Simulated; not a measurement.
# Rb on W(100): change of the work function

Wanted: Δφ(θ) for Rb/W(100), starting from the hollow site.

Program: an electronic-structure code. Level of theory: plane-wave DFT, PBE, built-in PAW, in the first sound run; inputs show where later runs differ. Results are calculated unless marked as measured.

This is a report of a sequence of runs, with most program output left out.

## 1. The structure

The cell holds 5 atoms: 5 W. Cell: a = 3.160 Å, b = 3.160 Å, c = 24.320 Å, α = 90.0°, β = 90.0°, γ = 90.0°. Vacuum lies along c.

## 2. The clean slab

The bare slab comes first, as the zero from which every change is counted. The two lowest layers are held at bulk places and the upper ones relax. The dipole correction removes the false field that a one-sided slab makes across the periodic vacuum, so each face gets a flat vacuum level of its own.

input.yaml reads:

```yaml
crystal:
  lattice:
    - [3.16, 0.0, 0.0]
    - [0.0, 3.16, 0.0]
    - [0.0, 0.0, 24.32]
  atoms:
    - { symbol: W, position: [0.0, 0.0, 0.3700657895] }
    - { symbol: W, position: [0.5, 0.5, 0.4350328947] }
    - { symbol: W, position: [0.0, 0.0, 0.5] }
    - { symbol: W, position: [0.5, 0.5, 0.5649671053] }
    - { symbol: W, position: [0.0, 0.0, 0.6299342105] }
kpoints:
  mp_grid: { grid: [10, 10, 1] }
hamiltonian:
  xc: pbe
scf:
  occupations: { method: fermi_dirac, width: 0.1 }
  convergence: { dr2_threshold: 1.0e-08 }
efield:
  axis: 3
  dipole_correction: true
  ramp_position: 0.97
  ramp_width: 0.06
relax:
  f_tol: 0.02
  max_steps: 60
  constraints: [{ sites: [0, 1] }]
output:
  write_potential: true
  write_density: true
  volumetric_format: npy
```

Launch:

```bash
dft run input.yaml --threads 4 --pin off --max-ram 12288MiB --backend cpu --events-out ev --progress --plain --runs-dir out
```

The job ended after 24 s (4 threads of Arm Neoverse V1, shared host; peak memory 0.62 GiB; 94 s of CPU time).

Relaxation path:

| step | energy less that of the first step (eV) | largest force component (eV/Å) |
| --- | --- | --- |
| 1 | 0.0000 | 1.6387 |
| 2 | 0.2072 | 2.8808 |
| 3 | -0.1200 | 0.1109 |
| 4 | -0.1207 | 0.0114 |

Relaxation step 2 was tried and not accepted.

Forces are held to the 8 operations that the run works with; a distortion that breaks them can't arise in this run.

The atoms that moved most (Å):

| atom | dx | dy | dz | length |
| --- | --- | --- | --- | --- |
| W5 | 0.000 | 0.000 | -0.094 | 0.094 |
| W4 | 0.000 | 0.000 | 0.060 | 0.060 |

The relaxed structure:

```xyz
5
Lattice="3.1600 0.0000 0.0000 0.0000 3.1600 0.0000 0.0000 0.0000 24.3200" Properties=species:S:1:pos:R:3
W     0.0000    0.0000    9.0000
W     1.5800    1.5800   10.5800
W     0.0000    0.0000   12.1569
W     1.5800    1.5800   13.8002
W     0.0000    0.0000   15.2259
```

This step gave:

- energy at zero smearing: -51918.9410 eV
- work function, upper face: 4.140 eV
- work function, lower face: 4.249 eV
- dipole along the normal: 0.006030 e·Å
- step between the vacuum levels: -0.1093 eV

Running mean over 1.58 Å of the planar mean; the ramp of the sawtooth is left out. Electron's electrostatic potential energy less the Fermi level against z:

| z (Å) | electron's electrostatic potential energy less the Fermi level (eV) |
| --- | --- |
| 3 | 4.25 |
| 4 | 4.25 |
| 5 | 4.24 |
| 6 | 4.16 |
| 7 | 3.41 |
| 8 | -2.57 |
| 9 | -11.3 |
| 10 | -12.3 |
| 11 | -12.7 |
| 12 | -12.6 |
| 13 | -12.0 |
| 14 | -13.4 |
| 15 | -13.0 |
| 16 | -5.09 |
| 17 | 2.80 |
| 18 | 3.99 |
| 19 | 4.12 |
| 20 | 4.14 |
| 21 | 4.14 |

The relaxation took 4 steps and lowered the energy by 0.12 eV; the largest force on the free atoms ends at 0.011 eV/Å.

The work function of the upper face is 4.14 eV.

## 3. The covered slab, k-mesh 4×4×1, coverage 0.111 ML

System of this step: RbW45 (Rb/W(100)). The cell holds 46 atoms: 45 W and 1 Rb. Its edges and angles: a = 9.480 Å, b = 9.480 Å, c = 27.557 Å, α = 90.0°, β = 90.0°, γ = 90.0°. Vacuum lies along c.

The clean slab as it ended is repeated in the plane and the adsorbate is set on one face; the cell's size fixes the coverage, and the k-mesh shrinks with it to keep the sampling density about even. Adsorbate and upper layers relax, since the dipole depends on the height.

input.yaml reads:

```yaml
crystal:
  lattice:
    - [9.48, 0.0, 0.0]
    - [0.0, 9.48, 0.0]
    - [0.0, 0.0, 27.5568526593]
  atoms:
    - { symbol: W, position: [0.0, 0.0, 0.3265975295] }
    - { symbol: W, position: [0.1666666667, 0.1666666667, 0.3839335402] }
    - { symbol: W, position: [0.0, 0.0, 0.4411584876] }
    - { symbol: W, position: [0.1666666667, 0.1666666667, 0.5007904816] }
    - { symbol: W, position: [0.0, 0.0, 0.5525264032] }
    - { symbol: W, position: [0.0, 0.3333333333, 0.3265975295] }
    - { symbol: W, position: [0.1666666667, 0.5, 0.3839335402] }
    - { symbol: W, position: [0.0, 0.3333333333, 0.4411584876] }
[... 34 atom lines left out ...]
    - { symbol: W, position: [0.6666666667, 0.6666666667, 0.4411584876] }
    - { symbol: W, position: [0.8333333333, 0.8333333333, 0.5007904816] }
    - { symbol: W, position: [0.6666666667, 0.6666666667, 0.5525264032] }
    - { symbol: Rb, position: [0.1666666667, 0.1666666667, 0.6734024705] }
kpoints:
  mp_grid: { grid: [4, 4, 1] }
hamiltonian:
  xc: pbe
scf:
  occupations: { method: fermi_dirac, width: 0.1 }
  convergence: { dr2_threshold: 1.0e-08 }
efield:
  axis: 3
  dipole_correction: true
  ramp_position: 0.97
  ramp_width: 0.06
relax:
  f_tol: 0.02
  max_steps: 60
  constraints:
    - { sites: [0, 1, 5, 6, 10, 11, 15, 16, 20, 21, 25, 26, 30, 31, 35, 36, 40, 41] }
output:
  bader: true
  write_potential: true
  write_density: true
  volumetric_format: npy
```

The job ended after 82 min (4 threads; peak memory 9.5 GiB).

The steps of the relaxation:

| step | energy less that of the first step (eV) | largest force component (eV/Å) |
| --- | --- | --- |
| 1 | 0.0000 | 0.2264 |
| 2 | 0.0024 | 0.1897 |
| 3 | -0.0097 | 0.1981 |
| 4 | -0.0253 | 0.0653 |
| 5 | -0.0273 | 0.0257 |
| 6 | -0.0284 | 0.0459 |
| 7 | -0.0296 | 0.0620 |
| 8 | -0.0357 | 0.1179 |
| 9 | -0.0439 | 0.1628 |
| 10 | -0.1079 | 0.3640 |
| 11 | -0.3645 | 0.5318 |
| 12 | -0.5036 | 0.2993 |
| 13 | -0.5540 | 0.1570 |
| 14 | -0.5571 | 0.2543 |
| 15 | -0.5725 | 0.0411 |
| 16 | -0.5739 | 0.0191 |

Relaxation step 2 was tried and not accepted.

The run keeps the 8 symmetry operations that it works with, so distortions that break them were not tested.

The atoms that moved most (Å):

| atom | dx | dy | dz | length |
| --- | --- | --- | --- | --- |
| Rb46 | 0.000 | 0.000 | -0.383 | 0.383 |
| W30 | -0.238 | 0.000 | 0.092 | 0.255 |
| W40 | 0.000 | -0.238 | 0.092 | 0.255 |
| W15 | 0.238 | 0.000 | 0.092 | 0.255 |
| W35 | 0.000 | 0.238 | 0.092 | 0.255 |
| W5 | -0.167 | -0.167 | 0.033 | 0.238 |
| W20 | 0.167 | -0.167 | 0.033 | 0.238 |
| W10 | -0.167 | 0.167 | 0.033 | 0.238 |

Numbers from this step:

| Property | Result |
| --- | --- |
| energy at zero smearing | -470539.5225 eV |
| work function, upper face | 2.676 eV |
| work function, lower face | 4.234 eV |
| dipole along the normal | 0.7741 e·Å |
| step between the vacuum levels | -1.559 eV |

Running mean over 1.58 Å of the planar mean; the ramp of the sawtooth is left out. Electron's electrostatic potential energy less the Fermi level against z:

z (Å), electron's electrostatic potential energy less the Fermi level (eV) and a bar from the least value:
```
        4        4.2 ##############################
        5        4.2 ##############################
        6        4.1 ##############################
        7        3.4 #############################
        8       -2.6 ##################
        9      -11.3 ###
       10      -12.3 #
       11      -12.6 #
       12      -12.6 #
       13      -12.2 ##
       14      -13.0 
       15      -12.7 #
       16       -5.7 #############
       17        2.0 ##########################
       18        1.6 #########################
       19        2.0 ##########################
       20        2.6 ###########################
       21        2.7 ###########################
       22        2.7 ###########################
       23        2.7 ###########################
       24        2.7 ###########################
```

The relaxation took 16 steps and lowered the energy by 0.57 eV; the largest force on the free atoms ends at 0.019 eV/Å.

The covered face has 2.68 eV, -1.46 eV against the clean one; the bare back face has moved by -0.02 eV, a measure of how thin the slab is.

## 4. Adsorbate added, k-mesh 5×5×1, coverage 0.25 ML

System of this step: RbW20 (Rb/W(100)). The cell holds 21 atoms: 20 W and 1 Rb. Its edges and angles: a = 6.320 Å, b = 6.320 Å, c = 27.557 Å, α = 90.0°, β = 90.0°, γ = 90.0°. Vacuum lies along c.

Another coverage, to see how the dipoles act on each other as their distance changes.

input.yaml reads:

```yaml
crystal:
  lattice:
    - [6.32, 0.0, 0.0]
    - [0.0, 6.32, 0.0]
    - [0.0, 0.0, 27.5568526593]
  atoms:
    - { symbol: W, position: [0.0, 0.0, 0.3265975295] }
    - { symbol: W, position: [0.25, 0.25, 0.3839335402] }
    - { symbol: W, position: [0.0, 0.0, 0.4411584876] }
    - { symbol: W, position: [0.25, 0.25, 0.5007904816] }
    - { symbol: W, position: [0.0, 0.0, 0.5525264032] }
    - { symbol: W, position: [0.0, 0.5, 0.3265975295] }
    - { symbol: W, position: [0.25, 0.75, 0.3839335402] }
    - { symbol: W, position: [0.0, 0.5, 0.4411584876] }
    - { symbol: W, position: [0.25, 0.75, 0.5007904816] }
    - { symbol: W, position: [0.0, 0.5, 0.5525264032] }
    - { symbol: W, position: [0.5, 0.0, 0.3265975295] }
    - { symbol: W, position: [0.75, 0.25, 0.3839335402] }
    - { symbol: W, position: [0.5, 0.0, 0.4411584876] }
    - { symbol: W, position: [0.75, 0.25, 0.5007904816] }
    - { symbol: W, position: [0.5, 0.0, 0.5525264032] }
    - { symbol: W, position: [0.5, 0.5, 0.3265975295] }
    - { symbol: W, position: [0.75, 0.75, 0.3839335402] }
    - { symbol: W, position: [0.5, 0.5, 0.4411584876] }
    - { symbol: W, position: [0.75, 0.75, 0.5007904816] }
    - { symbol: W, position: [0.5, 0.5, 0.5525264032] }
    - { symbol: Rb, position: [0.25, 0.25, 0.6734024705] }
kpoints:
  mp_grid: { grid: [5, 5, 1] }
hamiltonian:
  xc: pbe
scf:
  occupations: { method: fermi_dirac, width: 0.1 }
  convergence: { dr2_threshold: 1.0e-08 }
efield:
  axis: 3
  dipole_correction: true
  ramp_position: 0.97
  ramp_width: 0.06
relax:
  f_tol: 0.02
  max_steps: 60
  constraints: [{ sites: [0, 1, 5, 6, 10, 11, 15, 16] }]
output:
  bader: true
  dos: { projected: true, e_range: [-8, 4] }
  write_potential: true
  write_density: true
  volumetric_format: npy
  elf: true
```

The job ended after 7.9 min (4 threads; peak memory 4.1 GiB; 32 min of CPU time).

The steps of the relaxation:

| step | energy less that of the first step (eV) | largest force component (eV/Å) |
| --- | --- | --- |
| 1 | 0.0000 | 0.3107 |
| 2 | -0.0203 | 0.2704 |
| 3 | -0.0628 | 0.3295 |
| 4 | -0.1182 | 0.2370 |
| 5 | -0.1279 | 0.3545 |
| 6 | -0.1410 | 0.2940 |
| 7 | -0.1684 | 0.0627 |
| 8 | -0.1717 | 0.0718 |
| 9 | -0.1728 | 0.0050 |

Forces are held to the 8 operations that the run works with; a distortion that breaks them can't arise in this run.

The atoms that moved most (Å):

| atom | dx | dy | dz | length |
| --- | --- | --- | --- | --- |
| Rb21 | 0.000 | 0.000 | -0.373 | 0.373 |
| W20 | 0.143 | 0.143 | 0.040 | 0.206 |
| W10 | -0.143 | 0.143 | 0.040 | 0.206 |
| W15 | 0.143 | -0.143 | 0.040 | 0.206 |
| W5 | -0.143 | -0.143 | 0.040 | 0.206 |
| W19 | 0.000 | 0.000 | -0.117 | 0.117 |
| W4 | 0.000 | 0.000 | 0.109 | 0.109 |
| W18 | -0.020 | -0.020 | 0.013 | 0.031 |

Final coordinates:

```xyz
21
Lattice="6.3200 0.0000 0.0000 0.0000 6.3200 0.0000 0.0000 0.0000 27.5569" Properties=species:S:1:pos:R:3
W     0.0000    0.0000    9.0000
W     1.5800    1.5800   10.5800
W     0.0200    0.0200   12.1698
W     1.5800    1.5800   13.9088
W    -0.1425   -0.1425   15.2662
W     0.0000    3.1600    9.0000
W     1.5800    4.7400   10.5800
W     0.0200    3.1400   12.1698
W     1.5800    4.7400   13.7883
W    -0.1425    3.3025   15.2662
W     3.1600    0.0000    9.0000
W     4.7400    1.5800   10.5800
W     3.1400    0.0200   12.1698
W     4.7400    1.5800   13.7883
W     3.3025   -0.1425   15.2662
W     3.1600    3.1600    9.0000
W     4.7400    4.7400   10.5800
W     3.1400    3.1400   12.1698
W     4.7400    4.7400   13.6835
W     3.3025    3.3025   15.2662
Rb    1.5800    1.5800   18.1836
```

Numbers from this step:

* energy at zero smearing: -210944.1399 eV
* work function, upper face: 1.658 eV
* work function, lower face: 4.235 eV
* dipole along the normal: 0.5688 e·Å
* step between the vacuum levels: -2.577 eV

The density of states has structure finer than the step of the table below, so its rows give means over 0.25 eV, whole bins alone (the curve runs from -8 to 1.98 eV). Peaks (eV: height): -3.040: 109, -2.950: 55.6, -2.860: 60.5, -2.500: 49.3, -0.270: 62.1, 1.110: 45.8, 1.920: 43.1.

Density of states against energy, zero at the Fermi level; means over each step:

| energy (eV) | density of states (states/eV a cell) |
| --- | --- |
| -7.75 | 1.76 |
| -7.50 | 0.886 |
| -7.25 | 0.535 |
| -7.00 | 2.00 |
| -6.75 | 4.59 |
| -6.50 | 1.80 |
| -6.25 | 5.24 |
| -6.00 | 5.22 |
| -5.75 | 8.66 |
| -5.50 | 10.2 |
| -5.25 | 11.3 |
| -5.00 | 17.5 |
| -4.75 | 13.2 |
| -4.50 | 11.9 |
| -4.25 | 21.8 |
| -4.00 | 27.3 |
| -3.75 | 16.4 |
| -3.50 | 10.9 |
| -3.25 | 15.6 |
| -3.00 | 39.2 |
| -2.75 | 25.1 |
| -2.50 | 29.1 |
| -2.25 | 27.2 |
| -2.00 | 22.1 |
| -1.75 | 25.8 |
| -1.50 | 23.5 |
| -1.25 | 21.1 |
| -1.00 | 15.1 |
| -0.75 | 16.1 |
| -0.50 | 27.4 |
| -0.25 | 23.4 |
| 0.00 | 23.7 |
| 0.25 | 16.2 |
| 0.50 | 16.9 |
| 0.75 | 18.1 |
| 1.00 | 27.1 |
| 1.25 | 26.3 |
| 1.50 | 28.6 |
| 1.75 | 26.6 |

Projected DOS per atom over height of the atomic layer and energy from the Fermi level. Layers: W4 W4 W4 W4 W4 Rb from below.

Ten even steps from '_' (0.00 states/eV) to '@' (2.34 states/eV), each cell a mean:
```
**====++++..
##==++==++::
++::--..++==
++..::..==__
@@..::::**__
%%::..--##..
--::..::++..
++--==--++__
++====--++__
**++++++++__
==**++**--__
::++--++==__
::==----::__
++++==++==__
..::----::__
..--++--..__
__::--::____
__......____
____________
____________
____________
____________
```
Columns: height of the atomic layer (Å) from 9 to 18.2 (not evenly spaced); rows upwards: energy from the Fermi level (eV) from -7.96 to 1.95.

ELF in the ca plane at fractional y = 0.250, with atoms of W and Rb within 0.2 Å of it. It is the smooth field of the valence electrons, not physical close to the nuclei.

Ten even steps from '0' (0.00) to '9' (0.86), each cell a mean:
```
45553224555543234544333210000000000000000000
45532333455433332444333321000000000000000000
45336775245347774244433332110000000000000000
44247256234256256234433333211000000000000000
44247356234256256234433333211000000000000000
45336775245346774244433332110000000000000000
45532323455532322444333321000000000000000000
45553234555553234544333210000000000000000000
44554345554554335554443101232100000000000000
45542123555542113455431036887410000000000000
45434553345434554345430279999741000000000000
44247566234237667224420498579952000000000000
43246146224236227213310597139962000000000000
44247576234237667224420498579952000000000000
45434553355434554345430279999741000000000000
45542123555542123455431026887410000000000000
44554345544554345554443101232100000000000000
```
Columns run along c (16.0 Å, from fractional 0.32 to 0.90 of the cell), rows up along a (6.3 Å). Atoms in or near the plane, at fractional coordinates: W at (0.38, 0.25), W at (0.50, 0.25), W at (0.38, 0.75), W at (0.50, 0.75), Rb at (0.66, 0.25).

Electrostatic potential energy in the ca plane at fractional y = 0.250, with atoms of W and Rb within 0.2 Å of it. With pseudopotentials it is smooth inside the atoms' cores, unlike the true potential.

Values in eV, 9 rows by 16 columns, each cell a mean:
```
  5  -1  -3   5   2  -5   5   8   8   7   6   7   7   7   7   7
  6 -31 -40   2 -19 -47  -2   9   9   8   7   7   7   7   7   7
  6 -36 -46   1 -24 -54  -3   9   9   8   7   7   7   7   7   7
  6  -6 -10   5  -1 -12   4   8   8   7   7   7   7   7   7   7
  5   4   4   5   5   4   6   7   7   4   5   6   7   7   7   7
  6 -14 -21   4  -3 -27   1   8   3 -25  -7   5   7   7   7   7
  6 -40 -50   1 -19 -59 -11   8  -2 -59 -29   5   7   7   7   7
  6 -22 -30   4  -8 -38  -2   8   2 -36 -13   5   7   7   7   7
  5   3   2   5   5   1   6   8   6   2   3   6   7   7   7   7
```
Columns run along c (16.0 Å, from fractional 0.32 to 0.90 of the cell; values clipped at the 3rd and 97th percentile), rows up along a (6.3 Å). Atoms in or near the plane, at fractional coordinates: W at (0.38, 0.25), W at (0.50, 0.25), W at (0.38, 0.75), W at (0.50, 0.75), Rb at (0.66, 0.25).

Valence density in the ca plane at fractional y = 0.250, with atoms of W and Rb within 0.2 Å of it. It is the smooth field of the valence electrons, not physical close to the nuclei.

Ten even steps from '0' (0.0 e/Å³) to '9' (5.0 e/Å³), each cell a mean:
```
00000000000000000000000000000000000000000000
00001111000001110000000000000000000000000000
00015763100025762000000000000000000000000000
00028995100039994000000000000000000000000000
00028995100039994000000000000000000000000000
00014763000025762000000000000000000000000000
00001111000001110000000000000000000000000000
00000000000000000000000000000000000000000000
00000000000000000000000000000000000000000000
00000000000000000000000000000000000000000000
00012431000002442000000002221000000000000000
00027994100016995100000013332000000000000000
00039896100028997100000023233100000000000000
00027994100016995100000013332000000000000000
00012431000002432000000002221000000000000000
00000000000000000000000000000000000000000000
00000000000000000000000000000000000000000000
```
Columns run along c (16.0 Å, from fractional 0.32 to 0.90 of the cell), rows up along a (6.3 Å). Atoms in or near the plane, at fractional coordinates: W at (0.38, 0.25), W at (0.50, 0.25), W at (0.38, 0.75), W at (0.50, 0.75), Rb at (0.66, 0.25).

The relaxation took 9 steps and lowered the energy by 0.17 eV; the largest force on the free atoms ends at 0.0050 eV/Å.

By hand: a sheet of dipoles makes a step −p/(ε₀A) in the electron's potential. With e/ε₀ = 180.95 V·Å, p = 0.5688 e·Å and A = 39.94 Å², that is −180.95 × (0.5688) / 39.94 = -2.577 eV, and the two vacuum levels of the run differ by -2.577 eV.

The covered face has 1.66 eV, -2.48 eV against the clean one; the bare back face has moved by -0.01 eV, a measure of how thin the slab is.

## 5. The covered slab, k-mesh 5×5×1, coverage 0.5 ML

System of this step: RbW10 (Rb/W(100)). The cell holds 22 atoms: 20 W and 2 Rb. Its edges and angles: a = 6.320 Å, b = 6.320 Å, c = 27.557 Å, α = 90.0°, β = 90.0°, γ = 90.0°. Vacuum lies along c.

input.yaml, as its differences from that of step 4:

```diff
@@ -27,2 +27,3 @@
     - { symbol: Rb, position: [0.25, 0.25, 0.6734024705] }
+    - { symbol: Rb, position: [0.75, 0.75, 0.6734024705] }
 kpoints:
@@ -49,2 +50 @@
   volumetric_format: npy
-  elf: true
```

Elapsed: 5.1 min, on 4 threads; peak memory 4.2 GiB; 20 min of CPU time.

Step by step:

| step | energy less that of the first step (eV) | largest force component (eV/Å) |
| --- | --- | --- |
| 1 | 0.0000 | 0.3125 |
| 2 | -0.0111 | 0.2754 |
| 3 | -0.0534 | 0.0800 |
| 4 | -0.0584 | 0.0280 |
| 5 | -0.0585 | 0.0110 |

Forces are held to the 16 operations that the run works with; a distortion that breaks them can't arise in this run.

The atoms that moved most (Å):

| atom | dx | dy | dz | length |
| --- | --- | --- | --- | --- |
| Rb21 | 0.000 | 0.000 | -0.215 | 0.215 |
| Rb22 | 0.000 | 0.000 | -0.215 | 0.215 |
| W5 | 0.000 | 0.000 | 0.016 | 0.016 |
| W10 | 0.000 | 0.000 | 0.016 | 0.016 |
| W15 | 0.000 | 0.000 | 0.016 | 0.016 |
| W20 | 0.000 | 0.000 | 0.016 | 0.016 |
| W9 | 0.000 | 0.000 | -0.010 | 0.010 |
| W14 | 0.000 | 0.000 | -0.010 | 0.010 |

The relaxation took 5 steps and lowered the energy by 0.059 eV; the largest force on the free atoms ends at 0.011 eV/Å.

The covered face has 1.96 eV, -2.18 eV against the clean one; the bare back face has moved by -0.00 eV, a measure of how thin the slab is.

## 6. Work function against coverage

This step: plane-wave DFT, PBE, built-in PAW; work function against coverage.

The runs are now put side by side.

Numbers from this step:

| Quantity | Value |
| --- | --- |
| work function of the clean face | 4.140 eV |
| largest change of the work function | -2.482 eV |

The work function of the covered face by coverage:

| coverage (adsorbates/nm²) | work function of the covered face (eV) |
| --- | --- |
| 0.00 | 4.14 |
| 1.11 | 2.68 |
| 2.50 | 1.66 |
| 5.01 | 1.96 |

The dipole per adsorbate comes from the change of the cell's dipole. Coverage, by row:

| coverage (1/nm²) | coverage (ML) | work function (eV) | change (eV) | dipole per adsorbate, positive end outwards (debye) | mean height of the added atoms over the highest substrate atom (Å) |
| --- | --- | --- | --- | --- | --- |
| 1.113 | 0.1111 | 2.676 | -1.465 | 3.458 | 2.856 |
| 2.504 | 0.25 | 1.658 | -2.482 | 2.616 | 2.917 |
| 5.007 | 0.5 | 1.964 | -2.177 | 1.151 | 3.101 |

[end of part 1 of 2]

[Logs are printed without paths, hosts, clocks, repeated set-up lines and the standing remarks that a program may print on its own settings, such as how far it seeks lower states.]

[Hosts, paths, dates, database ids (printed as entryN), source tags and the programs' standing remarks are cut or masked in the printed files.]

[Maps of the electrostatic potential energy from the program leave out the sawtooth potential of an applied field or a dipole correction, so their vacuum need not be flat; planar profiles and work functions include it.]

[The density of states shown here was stored with 400 of the rows of the run's finer table, so its peaks can read low, often by over a quarter, or be missed, and its means over a window can be off by a tenth or more.]
